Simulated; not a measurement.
Computed results, one entry a study.

A hypothetical structure for CrCu4Te2S. It takes space group P-6m2 (No. 187, hexagonal). Conventional cell: a = 3.966 Å, b = 3.966 Å, c = 9.993 Å, α = 90.00°, β = 90.00°, γ = 120.00°. Nearest to Te lie 6 Cu at 2.49 to 2.81 Å and 3 Cr at 3.17 Å. Nearest to Cu lie 2 Cu at 2.34 to 2.62 Å and 3 S at 2.57 Å and 3 Te at 2.81 Å. Nearest to Cu lie 2 Cu at 2.41 to 2.62 Å and 3 Te at 2.49 Å and 3 Cr at 2.59 Å. Nearest to Cr lie 6 Cu at 2.59 Å and 6 Te at 3.17 Å. Nearest to S lie 6 Cu at 2.57 Å. Farther neighbours and most contacts between anions are not listed. The calculation used DFT, PBEsol, plane-wave PAW, files of the set soft_1, scalar-relativistic, ferromagnetic start, cell and ions relaxed at zero pressure; PAW set soft_1 (and 1 further level or step), with cutoff 420 eV, 8×8×3 k-mesh, Fermi-Dirac occupations, smearing width 0.05 eV, collinear spin, PAW set soft 1, starting moments 0 0 0.6 0.6 0.6 0.6 3 0 μB in one of its runs. The space group, relaxed is P-6m2 and the conventional cell is a = 3.966, b = 3.966, c = 9.993 Å; α = 90.0°, β = 90.0°, γ = 120.0°. The volume per atom is 17.02 Å³ (guess 18.55). The total moment is 2.82 μB in the cell of 8 atoms. It took 2 runs, 3.7 min in all on 4 threads of Arm Neoverse V1, shared host (the runs of this entry). CrCu4Te2S relaxes to P-6m2 with a = 3.966, b = 3.966 and c = 9.993 Å. The guessed volume was 9 % too large. The run is spin-polarised, with a total moment of 2.82 μB a cell (absolute 4.21). Bands cross the Fermi level, so it is a metal or semimetal at this level. Spin-orbit coupling is left out, which can matter for elements this heavy.

```xyz
8
Lattice="3.9662 0.0000 0.0000 -1.9831 3.4349 0.0000 0.0000 0.0000 9.9927" Properties=species:S:1:pos:R:3 pbc="T T T"
Te    0.0000    2.2899    7.1921
Te    0.0000    2.2899    2.8006
Cu    0.0000    0.0000    8.8249
Cu    0.0000    0.0000    3.7899
Cu    0.0000    0.0000    6.2028
Cu    0.0000    0.0000    1.1678
Cr    1.9831    1.1450    4.9964
S     1.9831    1.1450    0.0000
```

[Logs are printed without paths, hosts, clocks, repeated set-up lines and the standing remarks that a program may print on its own settings, such as how far it seeks lower states.]

[Hosts, paths, dates, database ids (printed as entryN), source tags and the programs' standing remarks are cut or masked in the printed files.]
